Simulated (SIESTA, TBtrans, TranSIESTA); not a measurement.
# Transport through furandithiolate between two C chains, part 3 of 5

Wanted: T(E) and the current-voltage curve of furandithiolate between two C chains. The current runs along the third cell vector; the first and last atoms are layers of the leads.

SIESTA 5.4.2, TranSIESTA 5.4.2 and TBtrans 5.4.2; PBEsol, numerical atomic orbitals (DZP), PseudoDojo norm-conserving files converted to PSML; Green functions with half-infinite leads (the session's first sound run).

So far, conductance (G₀): step 4 (T(E) at 0 V, case first run) 0.526. Also open channels of the lead: step 4 2.00.

## 5. Self-consistent junction under bias, bias 0.25 V

This step: PBEsol, numerical atomic orbitals (DZP), PseudoDojo norm-conserving files converted to PSML; open system by non-equilibrium Green functions (TranSIESTA 5.4.2).

The lower lead's level is set to +0.125 eV and the upper one's to -0.125 eV. The run starts from the density of the voltage before, since a large jump in bias often fails to converge.

File DEV.fdf:

```
SystemLabel DEV
NumberOfAtoms 25
NumberOfSpecies 4
%block ChemicalSpeciesLabel
  1 6 C
  2 16 S
  3 1 H
  4 8 O
%endblock ChemicalSpeciesLabel
LatticeConstant 1.0 Ang
%block LatticeVectors
  13.037247 0.000000 0.000000
  0.000000 9.000000 0.000000
  0.000000 0.000000 27.796685
%endblock LatticeVectors
AtomicCoordinatesFormat Ang
%block AtomicCoordinatesAndAtomicSpecies
  6.518624 4.500000 0.640000 1
  6.518624 4.500000 1.920000 1
  6.518624 4.500000 3.200000 1
  6.518624 4.500000 4.480000 1
  6.518624 4.500000 5.760000 1
  6.518624 4.500000 7.040000 1
  6.518624 4.500000 8.320000 1
  6.518624 4.500000 9.600000 1
  7.288869 4.500009 11.171376 2
  7.599806 4.500010 12.880809 1
  9.787247 4.500012 13.067274 3
  8.812696 4.500010 13.535436 1
  6.589421 4.500006 13.794983 4
  8.523318 4.499999 14.922528 1
  7.148519 4.500000 15.039180 1
  9.235031 4.499993 15.735956 3
  6.174122 4.500002 16.480929 2
  6.518624 4.500000 18.196685 1
  6.518624 4.500000 19.476685 1
  6.518624 4.500000 20.756685 1
  6.518624 4.500000 22.036685 1
  6.518624 4.500000 23.316685 1
  6.518624 4.500000 24.596685 1
  6.518624 4.500000 25.876685 1
  6.518624 4.500000 27.156685 1
%endblock AtomicCoordinatesAndAtomicSpecies
XC.Functional GGA
XC.Authors PBEsol
PAO.BasisSize DZP
PAO.EnergyShift 0.01 Ry
PAO.SplitNorm 0.15
Mesh.Cutoff 300 Ry
ElectronicTemperature 300 K
Spin non-polarized
MaxSCFIterations 120
SCF.MustConverge true
SCF.DM.Tolerance 0.002
SCF.H.Tolerance 0.03 eV
TS.SCF.DM.Tolerance 0.0001
TS.SCF.H.Tolerance 3.675e-04 Ry
SCF.Mixer.Method Pulay
SCF.Mixer.Weight 0.1
SCF.Mixer.History 4
WriteMullikenPop 1
%block kgrid.MonkhorstPack
  1 0 0 0.0
  0 1 0 0.0
  0 0 6 0.0
%endblock kgrid.MonkhorstPack
%block TS.Elecs
  Left
  Right
%endblock TS.Elecs
%block TS.Elec.Left
  HS ELEC.TSHS
  DM-init bulk
  chemical-potential Left
  semi-inf-direction -A3
  electrode-position 1
  bulk true
  Eta 0.0001 eV
  Out-of-core true
  tbt.Out-of-core false
%endblock TS.Elec.Left
%block TS.Elec.Right
  HS ELEC.TSHS
  DM-init bulk
  chemical-potential Right
  semi-inf-direction +A3
  electrode-position end -1
  bulk true
  Eta 0.0001 eV
  Out-of-core true
  tbt.Out-of-core false
%endblock TS.Elec.Right
%block TS.ChemPots
  Left
  Right
%endblock TS.ChemPots
%block TS.ChemPot.Left
  mu V/2
  contour.eq
    begin
      C-Left
      T-Left
    end
%endblock TS.ChemPot.Left
%block TS.Contour.C-Left
  part circle
  from -40.0 eV + V/2 to -10 kT + V/2
  points 25
  method g-legendre
%endblock TS.Contour.C-Left
%block TS.Contour.T-Left
  part tail
  from prev to inf
  points 10
  method g-fermi
%endblock TS.Contour.T-Left
%block TS.ChemPot.Right
  mu -V/2
  contour.eq
    begin
      C-Right
      T-Right
    end
%endblock TS.ChemPot.Right
%block TS.Contour.C-Right
  part circle
  from -40.0 eV - V/2 to -10 kT - V/2
  points 25
  method g-legendre
%endblock TS.Contour.C-Right
%block TS.Contour.T-Right
  part tail
  from prev to inf
  points 10
  method g-fermi
%endblock TS.Contour.T-Right
TS.Elecs.Neglect.Principal true
TS.Contours.Eq.Pole 2.5 eV
%block TS.Contours.nEq
  neq
%endblock TS.Contours.nEq
%block TS.Contour.nEq.neq
  part line
  from -|V|/2 - 5 kT to |V|/2 + 5 kT
  delta 0.02 eV
  method mid-rule
%endblock TS.Contour.nEq.neq
SaveElectrostaticPotential true
DM.UseSaveDM true
SolutionMethod transiesta
TS.Voltage 0.25 eV
TS.SCF.dQ.Converge false
TS.Contours.nEq.Eta 0.005 eV
```

Launch:

```bash
OMP_NUM_THREADS=1 mpirun -n 4 siesta DEV.fdf > main.scf0.25.out
```

The program printed:

```text
[set-up: chosen lines alone; mixer, timer, moment and ruler lines and repeats of a warning are left out throughout]
                           *  WELCOME TO SIESTA  *
reinit: Reading from file DEV.fdf
reinit: System Label: DEV
# WARNING: This information might be incomplete!
siesta: System type = chain
initatomlists: Number of atoms, orbitals, and projectors:     25   309   219
redata: Spin configuration                          = none
redata: Mesh Cutoff                                 =   300.0000 Ry
redata: Max. number of SCF Iter                     =      120
Total number of electrons:   100.000000
siesta: k-grid: Number of k-points = 4
ts: Voltage                                         =    0.2500 Volts
ts: Electronic temperature                          =  300.000000 K
ts: Solution method                                 =    BTD
ts:           >> Electrodes <<
ts: >> Left
ts:   Semi-infinite direction for electrode         = negative wrt. E3
ts:   Chemical shift                                =    0.125000 eV
ts:   Electronic temperature                        =  300.000000 K
ts:   Bulk H, S in electrode region                 =    T
ts: >> Right
ts:   Semi-infinite direction for electrode         = positive wrt. E3
ts:   Chemical shift                                =   -0.125000 eV
ts:   Electronic temperature                        =  300.000000 K
ts:   Bulk H, S in electrode region                 =    T
ts:            >> Residual contour <<
ts:    Number of poles                              =   16
ts:    Number of poles                              =   16
ts:          >> Equilibrium contour <<
ts:         >> non-Equilibrium contour <<
 Left principal cell is perfect!
 Right principal cell is perfect!
Attempting to read DM, EDM from TSDE file... Succeeded...
                     *  WELCOME TO TRANSIESTA  *
InitMesh: MESH = 144 x 96 x 300 = 4147200
InitMesh: Mesh cutoff (required, used) =   300.000   314.456 Ry
[...]
transiesta: Charge distribution, target =    100.00000
Total charge                  [Q]  :     99.92706
Device                        [D]  :     50.29915
Left                          [E1] :    22.36292
Left                 / device [C1] :     1.62324
Right                         [E2] :    22.36292
Right                / device [C2] :     1.64175
Other                         [O]  :      1.63708
Excess charge                [dQ]  : -7.29410E-02
ts-q:         D        E1        C1        E2        C2         dQ
ts-q:    50.346    22.363     1.649    22.363     1.586 -0.559E-01
[...]
iscf     Eharris(eV)        E_KS(eV)     FreeEng(eV)     dDmax    Ef(eV) dHmax(eV)
ts-scf:    1    -5531.522807    -5532.646551    -5532.646551  0.127948 -4.781960  2.509424
ts-q:    50.028    22.363     1.367    22.363     1.686 -0.556E+00
ts-scf:    2    -5513.109020    -5525.597048    -5525.597048  0.475637 -4.781960  8.426195
ts-q:    50.535    22.363     1.641    22.363     1.669  0.209E+00
ts-scf:    3    -5545.426592    -5537.216805    -5537.216805  0.441571 -4.781960  1.731002
ts-q:    50.353    22.363     1.631    22.363     1.648 -0.527E-02
ts-scf:    4    -5531.568207    -5534.451746    -5534.451746  0.106328 -4.781960  0.539617
ts-q:    50.335    22.363     1.626    22.363     1.645 -0.306E-01
ts-scf:    5    -5533.496359    -5533.977281    -5533.977281  0.016897 -4.781960  0.304864
ts-q:    50.299    22.363     1.622    22.363     1.642 -0.736E-01
ts-scf:    6    -5532.838942    -5533.414318    -5533.414318  0.014781 -4.781960  0.034013
ts-q:    50.300    22.363     1.622    22.363     1.642 -0.729E-01
ts-scf:    7    -5533.410511    -5533.412273    -5533.412273  0.001507 -4.781960  0.025054
ts-q:    50.300    22.363     1.622    22.363     1.642 -0.727E-01
ts-scf:    8    -5533.398907    -5533.405605    -5533.405605  0.000454 -4.781960  0.018858
ts-q:    50.301    22.363     1.622    22.363     1.642 -0.719E-01
ts-scf:    9    -5533.433307    -5533.419343    -5533.419343  0.000817 -4.781960  0.011030
ts-q:    50.299    22.363     1.622    22.363     1.642 -0.743E-01
ts-scf:   10    -5533.344938    -5533.382406    -5533.382406  0.000912 -4.781960  0.009961
ts-q:    50.301    22.363     1.622    22.363     1.642 -0.721E-01
ts-scf:   11    -5533.441674    -5533.411827    -5533.411827  0.000891 -4.781960  0.008935
ts-q:    50.300    22.363     1.622    22.363     1.642 -0.724E-01
ts-scf:   12    -5533.406840    -5533.409364    -5533.409364  0.000130 -4.781960  0.005099
ts-q:    50.300    22.363     1.622    22.363     1.642 -0.727E-01
ts-scf:   13    -5533.399255    -5533.404329    -5533.404329  0.000212 -4.781960  0.004290
ts-q:    50.300    22.363     1.622    22.363     1.642 -0.728E-01
ts-scf:   14    -5533.403475    -5533.403924    -5533.403924  0.000109 -4.781960  0.002640
ts-q:    50.300    22.363     1.622    22.363     1.642 -0.729E-01
ts-scf:   15    -5533.404291    -5533.404105    -5533.404105  0.000100 -4.781960  0.001701
SCF Convergence by DM+H criterion
max |DM_out - DM_in|         :     0.0000995657
max |H_out - H_in|      (eV) :     0.0017011038
     Q(TS) - Q(dev)          :    -0.0728786728
SCF cycle converged after 15 iterations
[...]
siesta: E_KS(eV) =            -4310.0085
[...]
Max    3.568491    constrained
[...]
Max    3.568491    constrained
[...]
transiesta: Charge distribution, target =    100.00000
Total charge                  [Q]  :     99.92712
Device                        [D]  :     50.29999
Left                          [E1] :    22.36292
Left                 / device [C1] :     1.62194
Right                         [E2] :    22.36292
Right                / device [C2] :     1.64226
Other                         [O]  :      1.63708
Excess charge                [dQ]  : -7.28787E-02
[...]
siesta: Final energy (eV):
siesta:  Band Struct. =   -1328.255230
siesta:       Kinetic =    2728.407213
siesta:       Hartree =    6885.405916
siesta:         Edftu =       0.000000
siesta:       Eso     =       0.000000
siesta:    Ext. field =       0.000000
siesta:         Exch. =   -1302.073895
siesta:         Corr. =    -131.234956
siesta:     Bulk bias =       0.000000
siesta:   Exch.-corr. =   -1433.308851
siesta:  Ion-electron =  -16273.919768
siesta:       Ion-ion =    3783.407025
siesta:       Ekinion =       0.000000
siesta: D3 dispersion =       0.000000
siesta:         Total =   -4310.008465
ts:         E-dN  =      -2.768087
ts:     Band Stru =    -732.221863
ts:       Kinetic =    1440.941627
ts:      Ion-elec =  -16209.849822
ts:         Total =   -5533.404105
siesta:         Fermi =      -4.781960
siesta: Atomic forces (eV/Ang):
siesta:      1    0.000015    0.000000   -0.230868
siesta:      2    0.000020    0.000000   -0.006774
siesta:      3    0.000139    0.000000    0.008418
siesta:      4    0.000125   -0.000000   -0.024457
siesta:      5    0.008877    0.000000   -0.071187
siesta:      6   -0.134964   -0.000000   -0.883589
siesta:      7   -0.030200   -0.000001    3.122584
siesta:      8   -0.052914   -0.000012    2.691867
siesta:      9    2.048577    0.000047   -3.568491
siesta:     10   -2.556016   -0.000018    0.674102
siesta:     11    0.866040    0.000001   -0.473921
siesta:     12    0.797053   -0.000031    0.076559
siesta:     13   -1.606897    0.000000    0.897022
siesta:     14    0.286027    0.000023   -0.688935
siesta:     15    1.942112   -0.000013    0.795920
siesta:     16    0.665237    0.000001    0.772104
siesta:     17   -3.113095    0.000000    2.564657
siesta:     18    0.724529    0.000004   -3.500543
siesta:     19    0.180479   -0.000001   -3.355287
siesta:     20   -0.017715   -0.000000    1.315491
siesta:     21   -0.002701   -0.000000    0.097430
siesta:     22    0.000114   -0.000000    0.023910
siesta:     23   -0.000032    0.000000   -0.010365
siesta:     24    0.000034   -0.000000   -0.035120
siesta:     25    0.000024   -0.000000   -0.260772
siesta: ----------------------------------------
siesta:    Tot    0.004866    0.000000   -0.070246
[...]
WARNING: BASIS_ENTHALPY and BASIS_HARRIS_ENTHALPY files are deprecated. They will be removed in future releases.
[...]
Mulliken Atomic Populations:
Atom #   charge [q] valence [e]  Species
     1    -0.000000    4.000000  C
     2    -0.000000    4.000000  C
     3    -0.000000    4.000000  C
     4    -0.000244    4.000244  C
     5    -0.006651    4.006651  C
     6     0.014463    3.985537  C
     7    -0.064433    4.064433  C
     8    -0.047765    4.047765  C
     9     0.114500    5.885500  S
    10    -0.059040    4.059040  C
    11    -0.227125    1.227125  H
    12     0.198658    3.801342  C
    13     0.193834    5.806166  O
    14     0.200745    3.799255  C
    15    -0.057743    4.057743  C
    16    -0.230338    1.230338  H
    17     0.160217    5.839783  S
    18    -0.051171    4.051171  C
    19    -0.062436    4.062436  C
    20     0.002825    3.997175  C
    21    -0.005283    4.005283  C
    22    -0.000135    4.000135  C
    23    -0.000000    4.000000  C
    24     0.000000    4.000000  C
    25     0.000000    4.000000  C
--------------------
 Total     0.072879
[...]
dhscf: Vacuum level (max, mean) =    0.053740   -0.248604 eV
[...]
Job completed
Job completed
```

Wall time 19 s (4 MPI ranks of Arm Neoverse V1, shared host); peak memory 1.3 GiB.

This step gave:

```
excess charge of the open region : -0.0729 e
```

Electrostatic, mean over the points within 1.5 Å of the atoms' projections. Potential energy less that at 0 V, bias 0.25 V against z:

| z (Å) | potential energy less that at 0 V, bias 0.25 V (eV) |
| --- | --- |
| 0 | 0.125 |
| 1 | 0.120 |
| 2 | 0.116 |
| 3 | 0.112 |
| 4 | 0.108 |
| 5 | 0.106 |
| 6 | 0.105 |
| 7 | 0.108 |
| 8 | 0.0976 |
| 9 | 0.0950 |
| 10 | 0.0700 |
| 11 | 0.0640 |
| 12 | 0.0398 |
| 13 | 0.0124 |
| 14 | -0.00151 |
| 15 | -0.0211 |
| 16 | -0.0443 |
| 17 | -0.0577 |
| 18 | -0.0757 |
| 19 | -0.0851 |
| 20 | -0.0997 |
| 21 | -0.106 |
| 22 | -0.105 |
| 23 | -0.106 |
| 24 | -0.109 |
| 25 | -0.113 |
| 26 | -0.118 |
| 27 | -0.122 |

The open region is not held to a fixed charge; it ends 0.073 electron under neutrality, which can shift levels.

## 6. Transmission and current under bias, bias 0.25 V

This step: PBEsol, numerical atomic orbitals (DZP), PseudoDojo norm-conserving files converted to PSML; open system by non-equilibrium Green functions (TBtrans 5.4.2).

The transmission is formed anew from the Hamiltonian under bias, and the current is its integral weighted by the difference of the leads' Fermi functions.

File TBT.fdf:

```
TS.Voltage 0.25 eV
%block TBT.k
  1 0 0 0.0
  0 1 0 0.0
  0 0 1 0.0
%endblock TBT.k
%block TBT.Contour.line
  from -2.0125 eV to 2.0125 eV
  delta 0.025 eV
  method mid-rule
%endblock TBT.Contour.line
TBT.T.Bulk true
TBT.DOS.Gf true
TBT.T.Eig 3
TBT.Elecs.Eta 0.0001 eV
TBT.DOS.A true
TBT.Current.Orb true
%include DEV.fdf
```

Launch:

```bash
OMP_NUM_THREADS=1 mpirun -n 4 tbtrans TBT.fdf > main.tbt0.25.out
```

The program printed:

```text
[set-up: chosen lines alone; mixer, timer, moment and ruler lines and repeats of a warning are left out throughout]
                           *  WELCOME TO TBtrans  *
reinit: Reading from file TBT.fdf
reinit: System Label: DEV
tbt: Number of transport k-points = 1
tbt: Electronic temperature (reference)             =  300.0000 K
tbt: Voltage                                        =    0.2500 Volts
tbt:           >> Electrodes <<
tbt: >> Left
tbt:   Chemical shift                               =    0.125000 eV
tbt:   Electronic temperature                       =  300.000000 K
tbt:   Electrode self-energy imaginary Eta          =  0.1000E-03 eV
tbt: >> Right
tbt:   Chemical shift                               =   -0.125000 eV
tbt:   Electronic temperature                       =  300.000000 K
tbt:   Electrode self-energy imaginary Eta          =  0.1000E-03 eV
ts:              >> TBtrans contour <<
 Left principal cell is perfect!
 Right principal cell is perfect!
Region (13): [A]-device
  [ 7 -- 19 ]
  [ 1 -- 6 ]
  [ 7 -- 10 ]
  [ 20 -- 25 ]
Region (3): [TRI] device region
tbt: [memory] sum of electrode and sparse: 1.775 MB
tbt: Estimated file size of DEV.TBT.nc: 11.126 MB
[...]
Currents (ensure entire Fermi function window):
Left -> Right, V [V] / I [A]: 0.250000     V / 0.460108E-05 A
Left -> Right, V [V] / P [W]: 0.250000     V / -.569920E-06 W
```

The job ended after 3.1 s (4 MPI ranks; peak memory 0.19 GiB).

Numbers from this step:

```yaml
transmission_at_the_fermi_level: 0.4361
current: 9.20e-6 A, both spins
```

One spin; bias 0.25 V. Transmission against energy, zero at the mean Fermi level:

| energy (eV) | transmission |
| --- | --- |
| -2.000 | 0.890 |
| -1.900 | 0.890 |
| -1.800 | 0.895 |
| -1.700 | 0.905 |
| -1.600 | 0.920 |
| -1.500 | 0.939 |
| -1.400 | 0.958 |
| -1.300 | 0.977 |
| -1.200 | 0.990 |
| -1.125 | 0.994 |
| -1.100 | 0.994 |
| -1.000 | 0.985 |
| -0.900 | 0.960 |
| -0.800 | 0.918 |
| -0.700 | 0.861 |
| -0.600 | 0.793 |
| -0.500 | 0.720 |
| -0.400 | 0.646 |
| -0.300 | 0.577 |
| -0.200 | 0.515 |
| -0.100 | 0.464 |
| 0.000 | 0.436 |
| 0.100 | 0.676 |
| 0.200 | 0.301 |
| 0.300 | 0.281 |
| 0.400 | 0.262 |
| 0.500 | 0.247 |
| 0.600 | 0.237 |
| 0.700 | 0.231 |
| 0.800 | 0.231 |
| 0.900 | 0.237 |
| 1.000 | 0.255 |
| 1.100 | 0.288 |
| 1.200 | 0.348 |
| 1.300 | 0.455 |
| 1.400 | 0.621 |
| 1.500 | 0.753 |
| 1.600 | 0.658 |
| 1.700 | 0.465 |
| 1.800 | 0.335 |
| 1.900 | 0.266 |
| 2.000 | 0.233 |

The current is 9.20 μA for both spins, so I/V is 0.475 G0. TBtrans prints one spin, half of that. By hand: Landauer's sum over the window from -0.125 to 0.125 eV: T at five even points is 0.475, 0.449, 0.436, 0.567, 0.328, Simpson's rule gives a mean of 0.478, and I ≈ 77.48 µS × 0.478 × 0.25 V = 9.26 μA, with sharp Fermi edges.

## 7. The open system under bias, bias 0.5 V

This step: PBEsol, numerical atomic orbitals (DZP), PseudoDojo norm-conserving files converted to PSML; open system by non-equilibrium Green functions (TranSIESTA 5.4.2).

The bias moves on to 0.5 V from the last converged density.

Edit DEV.fdf of step 5 so:

```diff
@@ -150,3 +150,3 @@
 SolutionMethod transiesta
-TS.Voltage 0.25 eV
+TS.Voltage 0.5 eV
 TS.SCF.dQ.Converge false
```

Launch:

```bash
OMP_NUM_THREADS=1 mpirun -n 4 siesta DEV.fdf > main.scf0.5.out
```

The program printed:

```text
[...]
initatomlists: Number of atoms, orbitals, and projectors:     25   309   219
siesta: k-grid: Number of k-points = 4
ts: Voltage                                         =    0.5000 Volts
Attempting to read DM, EDM from TSDE file... Succeeded...
InitMesh: MESH = 144 x 96 x 300 = 4147200
[...]
iscf     Eharris(eV)        E_KS(eV)     FreeEng(eV)     dDmax    Ef(eV) dHmax(eV)
[...]
ts-scf:   12    -5533.358310    -5533.364573    -5533.364573  0.000439 -4.781960  0.004818
ts-q:    50.303    22.363     1.621    22.363     1.643 -0.704E-01
[...]
ts-q:    50.303    22.363     1.621    22.363     1.643 -0.700E-01
ts-scf:   15    -5533.368167    -5533.368314    -5533.368314  0.000062 -4.781960  0.001593
[...]
SCF Convergence by DM+H criterion
max |DM_out - DM_in|         :     0.0000623235
max |H_out - H_in|      (eV) :     0.0015934186
     Q(TS) - Q(dev)          :    -0.0699617890
SCF cycle converged after 15 iterations
Total charge                  [Q]  :     99.93004
Excess charge                [dQ]  : -6.99618E-02
siesta:         Total =   -4309.972674
siesta:         Fermi =      -4.781960
dhscf: Vacuum level (max, mean) =    0.178659   -0.242653 eV
Job completed
```

Wall time 19 s (4 MPI ranks); peak memory 1.3 GiB.

Electrostatic, mean over the points within 1.5 Å of the atoms' projections. The potential energy less that at 0 V, bias 0.5 V by z:

| z (Å) | potential energy less that at 0 V, bias 0.5 V (eV) |
| --- | --- |
| 0 | 0.250 |
| 1 | 0.241 |
| 2 | 0.232 |
| 3 | 0.225 |
| 4 | 0.218 |
| 5 | 0.213 |
| 6 | 0.213 |
| 7 | 0.218 |
| 8 | 0.199 |
| 9 | 0.190 |
| 10 | 0.168 |
| 11 | 0.166 |
| 12 | 0.127 |
| 13 | 0.0556 |
| 14 | 0.0226 |
| 15 | -0.0245 |
| 16 | -0.0745 |
| 17 | -0.104 |
| 18 | -0.144 |
| 19 | -0.167 |
| 20 | -0.198 |
| 21 | -0.212 |
| 22 | -0.209 |
| 23 | -0.212 |
| 24 | -0.218 |
| 25 | -0.226 |
| 26 | -0.235 |
| 27 | -0.244 |

The open region is not held to a fixed charge; it ends 0.07 electron under neutrality, which can shift levels.

(Part 3 of 5 ends here.)

[Logs are printed without paths, hosts, clocks, repeated set-up lines and the standing remarks that a program may print on its own settings, such as how far it seeks lower states.]

[Hosts, paths, dates, database ids (printed as entryN), source tags and the programs' standing remarks are cut or masked in the printed files.]

[The hand estimate by Mott's formula is printed only where it lies within 25 % of the full integral.]
